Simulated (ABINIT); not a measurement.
# BeAgBr3 (Pm-3m): zone-centre phonons, part 3 of 4

Aim: the zone-centre modes of BeAgBr3 (Pm-3m).

ABINIT 10.8.3; DFT PBE, scalar-relativistic, plane waves, PseudoDojo norm-conserving pseudopotentials.

So far. Step 6 (Ground state): The cell stands at -0.28 GPa: the relaxation ran with a smoothed and higher cutoff, and the difference is a stress of the finite basis. Step 7 (Zone-centre response): The acoustic modes at Γ come out as far as 2.2 cm⁻¹ from zero, where they should vanish, a small numerical error. The lowest optical mode is imaginary, 289i cm⁻¹, an instability at this level and on this k mesh. The relaxed cell has a = 4.896 Å (conventional setting).

The structure was built from a prototype and need not be the compound's stable phase.

**8. Modes with the sum rule**

anaddb reads the merged derivatives and imposes the acoustic sum rule.

File anaddb.abi:

```
ddb_filepath "gamma_DDB"
output_file "anaddb.abo"
outdata_prefix "anaddb"
asr 1
chneut 1
enunit 2
eivec 1
nph1l 1
qph1l 0.0 0.0 0.0 1.0
```

File mrgddb.in:

```
gamma_DDB
merged
2
dfpt_gammao_DDB
gso_DDB
```

Launch:

```console
$ mrgddb < mrgddb.in > mrgddb.log
$ OMP_NUM_THREADS=1 anaddb anaddb.abi > anaddb.log
```

anaddb.abo, the main output file:

```text
-outvars_anaddb: echo values of input variables ----------------------

 Miscellaneous information :
      enunit         2
       eivec         1
         asr         1
 First list of wavevector (reduced coord.) :
       nph1l         1
       qph1l
                     0.00000000E+00  0.00000000E+00  0.00000000E+00    1.000E+00

================================================================================

 read the DDB information and perform some checks

  ==== Info on the Cryst% object ====
 Real(R)+Recip(G) space primitive vectors, cartesian coordinates (Bohr,Bohr^-1):
 R(1)=  9.2522947  0.0000000  0.0000000  G(1)=  0.1080813  0.0000000  0.0000000
 R(2)=  0.0000000  9.2522947  0.0000000  G(2)=  0.0000000  0.1080813  0.0000000
 R(3)=  0.0000000  0.0000000  9.2522947  G(3)=  0.0000000  0.0000000  0.1080813
 Unit cell volume ucvol=  7.9204230E+02 bohr^3
 Angles (23,13,12)=  9.00000000E+01  9.00000000E+01  9.00000000E+01 degrees
 Time-reversal symmetry is present
 Reduced atomic positions [iatom, xred, symbol]:
    1)    0.0000000  0.0000000  0.0000000  Ag
    2)    0.5000000  0.5000000  0.5000000  Be
    3)    0.5000000  0.5000000  0.0000000  Br
    4)    0.5000000  0.0000000  0.5000000  Br
    5)    0.0000000  0.5000000  0.5000000  Br

 DDB file with 3 blocks has been read.

================================================================================

 Treat the first list of vectors

  Phonon wavevector (reduced coordinates) :  0.00000  0.00000  0.00000
 Phonon energies in Hartree :
  -1.306999E-03 -1.306999E-03 -1.306999E-03 -2.701378E-04 -2.701378E-04
  -2.701378E-04 -2.095571E-04 -2.095571E-04 -2.095571E-04  0.000000E+00
   0.000000E+00  0.000000E+00  6.067376E-04  6.067376E-04  6.067376E-04
 Phonon energies in meV     :
- -3.556526E+01 -3.556526E+01 -3.556526E+01 -7.350825E+00 -7.350825E+00
- -7.350825E+00 -5.702338E+00 -5.702338E+00 -5.702338E+00  0.000000E+00
-  0.000000E+00  0.000000E+00  1.651017E+01  1.651017E+01  1.651017E+01
 Phonon frequencies in cm-1    :
- -2.868532E+02 -2.868532E+02 -2.868532E+02 -5.928840E+01 -5.928840E+01
- -5.928840E+01 -4.599246E+01 -4.599246E+01 -4.599246E+01  0.000000E+00
-  0.000000E+00  0.000000E+00  1.331635E+02  1.331635E+02  1.331635E+02
 Phonon frequencies in Thz     :
- -8.599642E+00 -8.599642E+00 -8.599642E+00 -1.777422E+00 -1.777422E+00
- -1.777422E+00 -1.378819E+00 -1.378819E+00 -1.378819E+00  0.000000E+00
-  0.000000E+00  0.000000E+00  3.992142E+00  3.992142E+00  3.992142E+00
 Phonon energies in Kelvin  :
- -4.127177E+02 -4.127177E+02 -4.127177E+02 -8.530278E+01 -8.530278E+01
- -8.530278E+01 -6.617289E+01 -6.617289E+01 -6.617289E+01  0.000000E+00
-  0.000000E+00  0.000000E+00  1.915926E+02  1.915926E+02  1.915926E+02

 Eigendisplacements
 (will be given, for each mode : in cartesian coordinates
   for each atom the real part of the displacement vector,
   then the imaginary part of the displacement vector - absolute values smaller than 1.0d-7 are set to zero)
  Mode number    1   Energy   -1.306999E-03
 Attention : low frequency mode.
   (Could be unstable or acoustic mode)
-  1  0.00000000E+00  0.00000000E+00  3.18777083E-05
-     0.00000000E+00  0.00000000E+00  0.00000000E+00
-  2  0.00000000E+00  0.00000000E+00  7.60245601E-03
-     0.00000000E+00  0.00000000E+00  0.00000000E+00
-  3  0.00000000E+00  0.00000000E+00 -5.23763209E-04
-     0.00000000E+00  0.00000000E+00  0.00000000E+00
-  4  0.00000000E+00  0.00000000E+00 -1.88366108E-04
-     0.00000000E+00  0.00000000E+00  0.00000000E+00
-  5  0.00000000E+00  0.00000000E+00 -1.88366108E-04
-     0.00000000E+00  0.00000000E+00  0.00000000E+00
  Mode number    2   Energy   -1.306999E-03
 Attention : low frequency mode.
   (Could be unstable or acoustic mode)
-  1  0.00000000E+00 -3.18777083E-05  0.00000000E+00
-     0.00000000E+00  0.00000000E+00  0.00000000E+00
-  2  0.00000000E+00 -7.60245601E-03  0.00000000E+00
-     0.00000000E+00  0.00000000E+00  0.00000000E+00
-  3  0.00000000E+00  1.88366108E-04  0.00000000E+00
-     0.00000000E+00  0.00000000E+00  0.00000000E+00
-  4  0.00000000E+00  5.23763209E-04  0.00000000E+00
-     0.00000000E+00  0.00000000E+00  0.00000000E+00
-  5  0.00000000E+00  1.88366108E-04  0.00000000E+00
-     0.00000000E+00  0.00000000E+00  0.00000000E+00
  Mode number    3   Energy   -1.306999E-03
 Attention : low frequency mode.
   (Could be unstable or acoustic mode)
-  1  3.18777083E-05  0.00000000E+00  0.00000000E+00
-     0.00000000E+00  0.00000000E+00  0.00000000E+00
-  2  7.60245601E-03  0.00000000E+00  0.00000000E+00
-     0.00000000E+00  0.00000000E+00  0.00000000E+00
-  3 -1.88366108E-04  0.00000000E+00  0.00000000E+00
-     0.00000000E+00  0.00000000E+00  0.00000000E+00
-  4 -1.88366108E-04  0.00000000E+00  0.00000000E+00
-     0.00000000E+00  0.00000000E+00  0.00000000E+00
-  5 -5.23763209E-04  0.00000000E+00  0.00000000E+00
-     0.00000000E+00  0.00000000E+00  0.00000000E+00
  Mode number    4   Energy   -2.701378E-04
 Attention : low frequency mode.
   (Could be unstable or acoustic mode)
-  1  0.00000000E+00  0.00000000E+00  1.87604269E-03
-     0.00000000E+00  0.00000000E+00  0.00000000E+00
-  2  0.00000000E+00  0.00000000E+00 -8.72584676E-04
-     0.00000000E+00  0.00000000E+00  0.00000000E+00
-  3  0.00000000E+00  0.00000000E+00 -6.23010258E-04
-     0.00000000E+00  0.00000000E+00  0.00000000E+00
-  4  0.00000000E+00  0.00000000E+00 -9.05591467E-04
-     0.00000000E+00  0.00000000E+00  0.00000000E+00
-  5  0.00000000E+00  0.00000000E+00 -9.05591467E-04
-     0.00000000E+00  0.00000000E+00  0.00000000E+00
  Mode number    5   Energy   -2.701378E-04
 Attention : low frequency mode.
   (Could be unstable or acoustic mode)
-  1  0.00000000E+00 -1.87604269E-03  0.00000000E+00
-     0.00000000E+00  0.00000000E+00  0.00000000E+00
-  2  0.00000000E+00  8.72584676E-04  0.00000000E+00
-     0.00000000E+00  0.00000000E+00  0.00000000E+00
-  3  0.00000000E+00  9.05591467E-04  0.00000000E+00
-     0.00000000E+00  0.00000000E+00  0.00000000E+00
-  4  0.00000000E+00  6.23010258E-04  0.00000000E+00
-     0.00000000E+00  0.00000000E+00  0.00000000E+00
-  5  0.00000000E+00  9.05591467E-04  0.00000000E+00
-     0.00000000E+00  0.00000000E+00  0.00000000E+00
  Mode number    6   Energy   -2.701378E-04
 Attention : low frequency mode.
   (Could be unstable or acoustic mode)
-  1  1.87604269E-03  0.00000000E+00  0.00000000E+00
-     0.00000000E+00  0.00000000E+00  0.00000000E+00
-  2 -8.72584676E-04  0.00000000E+00  0.00000000E+00
-     0.00000000E+00  0.00000000E+00  0.00000000E+00
-  3 -9.05591467E-04  0.00000000E+00  0.00000000E+00
-     0.00000000E+00  0.00000000E+00  0.00000000E+00
-  4 -9.05591467E-04  0.00000000E+00  0.00000000E+00
-     0.00000000E+00  0.00000000E+00  0.00000000E+00
-  5 -6.23010258E-04  0.00000000E+00  0.00000000E+00
-     0.00000000E+00  0.00000000E+00  0.00000000E+00
  Mode number    7   Energy   -2.095571E-04
 Attention : low frequency mode.
   (Could be unstable or acoustic mode)
-  1  0.00000000E+00  0.00000000E+00  0.00000000E+00
-     0.00000000E+00  0.00000000E+00  0.00000000E+00
-  2  0.00000000E+00  0.00000000E+00  0.00000000E+00
-     0.00000000E+00  0.00000000E+00  0.00000000E+00
-  3  0.00000000E+00  0.00000000E+00  0.00000000E+00
-     0.00000000E+00  0.00000000E+00  0.00000000E+00
-  4  0.00000000E+00  0.00000000E+00  1.85276651E-03
-     0.00000000E+00  0.00000000E+00  0.00000000E+00
-  5  0.00000000E+00  0.00000000E+00 -1.85276651E-03
-     0.00000000E+00  0.00000000E+00  0.00000000E+00
  Mode number    8   Energy   -2.095571E-04
 Attention : low frequency mode.
   (Could be unstable or acoustic mode)
-  1  0.00000000E+00  0.00000000E+00  0.00000000E+00
-     0.00000000E+00  0.00000000E+00  0.00000000E+00
-  2  0.00000000E+00  0.00000000E+00  0.00000000E+00
-     0.00000000E+00  0.00000000E+00  0.00000000E+00
-  3  0.00000000E+00  1.85276651E-03  0.00000000E+00
-     0.00000000E+00  0.00000000E+00  0.00000000E+00
-  4  0.00000000E+00  0.00000000E+00  0.00000000E+00
-     0.00000000E+00  0.00000000E+00  0.00000000E+00
-  5  0.00000000E+00 -1.85276651E-03  0.00000000E+00
-     0.00000000E+00  0.00000000E+00  0.00000000E+00
  Mode number    9   Energy   -2.095571E-04
 Attention : low frequency mode.
   (Could be unstable or acoustic mode)
-  1  0.00000000E+00  0.00000000E+00  0.00000000E+00
-     0.00000000E+00  0.00000000E+00  0.00000000E+00
-  2  0.00000000E+00  0.00000000E+00  0.00000000E+00
-     0.00000000E+00  0.00000000E+00  0.00000000E+00
-  3  1.85276651E-03  0.00000000E+00  0.00000000E+00
-     0.00000000E+00  0.00000000E+00  0.00000000E+00
-  4 -1.85276651E-03  0.00000000E+00  0.00000000E+00
-     0.00000000E+00  0.00000000E+00  0.00000000E+00
-  5  0.00000000E+00  0.00000000E+00  0.00000000E+00
-     0.00000000E+00  0.00000000E+00  0.00000000E+00
  Mode number   10   Energy    0.000000E+00
 Attention : low frequency mode.
   (Could be unstable or acoustic mode)
-  1  0.00000000E+00  0.00000000E+00  1.24032189E-03
-     0.00000000E+00  0.00000000E+00  0.00000000E+00
-  2  0.00000000E+00  0.00000000E+00  1.24031743E-03
-     0.00000000E+00  0.00000000E+00  0.00000000E+00
-  3  0.00000000E+00  0.00000000E+00  1.24031935E-03
-     0.00000000E+00  0.00000000E+00  0.00000000E+00
-  4  0.00000000E+00  0.00000000E+00  1.24032029E-03
-     0.00000000E+00  0.00000000E+00  0.00000000E+00
-  5  0.00000000E+00  0.00000000E+00  1.24032029E-03
-     0.00000000E+00  0.00000000E+00  0.00000000E+00
  Mode number   11   Energy    0.000000E+00
 Attention : low frequency mode.
   (Could be unstable or acoustic mode)
-  1  0.00000000E+00  1.24032189E-03  0.00000000E+00
-     0.00000000E+00  0.00000000E+00  0.00000000E+00
-  2  0.00000000E+00  1.24031743E-03  0.00000000E+00
-     0.00000000E+00  0.00000000E+00  0.00000000E+00
-  3  0.00000000E+00  1.24032029E-03  0.00000000E+00
-     0.00000000E+00  0.00000000E+00  0.00000000E+00
-  4  0.00000000E+00  1.24031935E-03  0.00000000E+00
-     0.00000000E+00  0.00000000E+00  0.00000000E+00
-  5  0.00000000E+00  1.24032029E-03  0.00000000E+00
-     0.00000000E+00  0.00000000E+00  0.00000000E+00
  Mode number   12   Energy    0.000000E+00
 Attention : low frequency mode.
   (Could be unstable or acoustic mode)
-  1  1.24032189E-03  0.00000000E+00  0.00000000E+00
-     0.00000000E+00  0.00000000E+00  0.00000000E+00
-  2  1.24031743E-03  0.00000000E+00  0.00000000E+00
-     0.00000000E+00  0.00000000E+00  0.00000000E+00
-  3  1.24032029E-03  0.00000000E+00  0.00000000E+00
-     0.00000000E+00  0.00000000E+00  0.00000000E+00
-  4  1.24032029E-03  0.00000000E+00  0.00000000E+00
-     0.00000000E+00  0.00000000E+00  0.00000000E+00
-  5  1.24031935E-03  0.00000000E+00  0.00000000E+00
-     0.00000000E+00  0.00000000E+00  0.00000000E+00
  Mode number   13   Energy    6.067376E-04
-  1  0.00000000E+00  0.00000000E+00  1.63399025E-04
-     0.00000000E+00  0.00000000E+00  0.00000000E+00
-  2  0.00000000E+00  0.00000000E+00 -8.79660299E-04
-     0.00000000E+00  0.00000000E+00  0.00000000E+00
-  3  0.00000000E+00  0.00000000E+00 -2.15977445E-03
-     0.00000000E+00  0.00000000E+00  0.00000000E+00
-  4  0.00000000E+00  0.00000000E+00  1.01920146E-03
-     0.00000000E+00  0.00000000E+00  0.00000000E+00
-  5  0.00000000E+00  0.00000000E+00  1.01920146E-03
-     0.00000000E+00  0.00000000E+00  0.00000000E+00
  Mode number   14   Energy    6.067376E-04
-  1  0.00000000E+00 -1.63399025E-04  0.00000000E+00
-     0.00000000E+00  0.00000000E+00  0.00000000E+00
-  2  0.00000000E+00  8.79660299E-04  0.00000000E+00
-     0.00000000E+00  0.00000000E+00  0.00000000E+00
-  3  0.00000000E+00 -1.01920146E-03  0.00000000E+00
-     0.00000000E+00  0.00000000E+00  0.00000000E+00
-  4  0.00000000E+00  2.15977445E-03  0.00000000E+00
-     0.00000000E+00  0.00000000E+00  0.00000000E+00
-  5  0.00000000E+00 -1.01920146E-03  0.00000000E+00
-     0.00000000E+00  0.00000000E+00  0.00000000E+00
  Mode number   15   Energy    6.067376E-04
-  1  1.63399025E-04  0.00000000E+00  0.00000000E+00
-     0.00000000E+00  0.00000000E+00  0.00000000E+00
-  2 -8.79660299E-04  0.00000000E+00  0.00000000E+00
-     0.00000000E+00  0.00000000E+00  0.00000000E+00
-  3  1.01920146E-03  0.00000000E+00  0.00000000E+00
-     0.00000000E+00  0.00000000E+00  0.00000000E+00
-  4  1.01920146E-03  0.00000000E+00  0.00000000E+00
-     0.00000000E+00  0.00000000E+00  0.00000000E+00
-  5 -2.15977445E-03  0.00000000E+00  0.00000000E+00
-     0.00000000E+00  0.00000000E+00  0.00000000E+00

 Analysis of degeneracies and characters (maximum tolerance=1.00E-06 a.u.)
 For each vibration mode, or group of modes if degenerate,
 the characters are given for each symmetry operation (see the list in the log file).
 Symmetry characters of vibration mode #   1
       degenerate with vibration modes #   2 to    3
  3.0 -3.0 -1.0  1.0 -1.0  1.0 -1.0  1.0  1.0 -1.0 -1.0  1.0  1.0 -1.0 -1.0  1.0
  0.0 -0.0  0.0 -0.0 -0.0  0.0 -0.0  0.0  1.0 -1.0 -1.0  1.0 -1.0  1.0  1.0 -1.0
  0.0 -0.0 -0.0  0.0 -0.0  0.0  0.0 -0.0  1.0 -1.0  1.0 -1.0 -1.0  1.0 -1.0  1.0
 Symmetry characters of vibration mode #   4
       degenerate with vibration modes #   5 to    6
  3.0 -3.0 -1.0  1.0 -1.0  1.0 -1.0  1.0  1.0 -1.0 -1.0  1.0  1.0 -1.0 -1.0  1.0
  0.0 -0.0  0.0 -0.0 -0.0  0.0 -0.0  0.0  1.0 -1.0 -1.0  1.0 -1.0  1.0  1.0 -1.0
  0.0 -0.0 -0.0  0.0 -0.0  0.0  0.0 -0.0  1.0 -1.0  1.0 -1.0 -1.0  1.0 -1.0  1.0
 Symmetry characters of vibration mode #   7
       degenerate with vibration modes #   8 to    9
  3.0 -3.0 -1.0  1.0 -1.0  1.0 -1.0  1.0 -1.0  1.0  1.0 -1.0 -1.0  1.0  1.0 -1.0
  0.0 -0.0  0.0 -0.0 -0.0  0.0 -0.0  0.0 -1.0  1.0  1.0 -1.0  1.0 -1.0 -1.0  1.0
  0.0 -0.0 -0.0  0.0 -0.0  0.0  0.0 -0.0 -1.0  1.0 -1.0  1.0  1.0 -1.0  1.0 -1.0
 Symmetry characters of vibration mode #  10
       degenerate with vibration modes #  11 to   12
  3.0 -3.0 -1.0  1.0 -1.0  1.0 -1.0  1.0  1.0 -1.0 -1.0  1.0  1.0 -1.0 -1.0  1.0
  0.0 -0.0  0.0 -0.0 -0.0  0.0 -0.0  0.0  1.0 -1.0 -1.0  1.0 -1.0  1.0  1.0 -1.0
  0.0 -0.0 -0.0  0.0 -0.0  0.0  0.0 -0.0  1.0 -1.0  1.0 -1.0 -1.0  1.0 -1.0  1.0
 Symmetry characters of vibration mode #  13
       degenerate with vibration modes #  14 to   15
  3.0 -3.0 -1.0  1.0 -1.0  1.0 -1.0  1.0  1.0 -1.0 -1.0  1.0  1.0 -1.0 -1.0  1.0
  0.0 -0.0  0.0 -0.0 -0.0  0.0 -0.0  0.0  1.0 -1.0 -1.0  1.0 -1.0  1.0  1.0 -1.0
  0.0 -0.0 -0.0  0.0 -0.0  0.0  0.0 -0.0  1.0 -1.0  1.0 -1.0 -1.0  1.0 -1.0  1.0
-
```

It took 0.52 s on 1 thread of Arm Neoverse V1, shared host.

Numbers from this step:

```yaml
lowest_optical_zone_centre_mode: -286.9 cm⁻¹
```

No LO-TO term; unit eigenvectors of the mass-weighted matrix, from anaddb's displacements. Modes at Γ, with each element's share of the kinetic energy (negative means imaginary):

```tsv
mode	frequency (cm⁻¹)	symmetry	Ag %	Be %	Br %
1	-286.9	T1u	0	95	5
2	-286.9	T1u	0	95	5
3	-286.9	T1u	0	95	5
4	-59.3	T1u	69	1	30
5	-59.3	T1u	69	1	30
6	-59.3	T1u	69	1	30
7	-46.0	T2u	0	0	100
8	-46.0	T2u	0	0	100
9	-46.0	T2u	0	0	100
10	0.0	acoustic	30	3	67
11	0.0	acoustic	30	3	67
12	0.0	acoustic	30	3	67
13	133.2	T1u	1	1	98
14	133.2	T1u	1	1	98
15	133.2	T1u	1	1	98
```

Displacements in mode 1 (-286.9 cm⁻¹), the largest set to 1:
```
Ag1  0.00  0.00  0.00
Be2  0.00  0.00  1.00
Br3  0.00  0.00 -0.07
Br4  0.00  0.00 -0.02
Br5  0.00  0.00 -0.02
```

Displacements in mode 7 (-46.0 cm⁻¹), the largest set to 1:
```
Ag1  0.00  0.00  0.00
Be2  0.00  0.00  0.00
Br3  0.00  0.00  0.00
Br4  0.00  0.00  1.00
Br5  0.00  0.00 -1.00
```

The rule also moves an optical mode by 1.7 cm⁻¹.

(Continued in part 4 of 4.)

[Host names and launcher messages were left out of these logs when they were recorded.]

[Logs are printed without paths, hosts, clocks, repeated set-up lines and the standing remarks that a program may print on its own settings, such as how far it seeks lower states.]

[Hosts, paths, dates, database ids (printed as entryN), source tags and the programs' standing remarks are cut or masked in the printed files.]
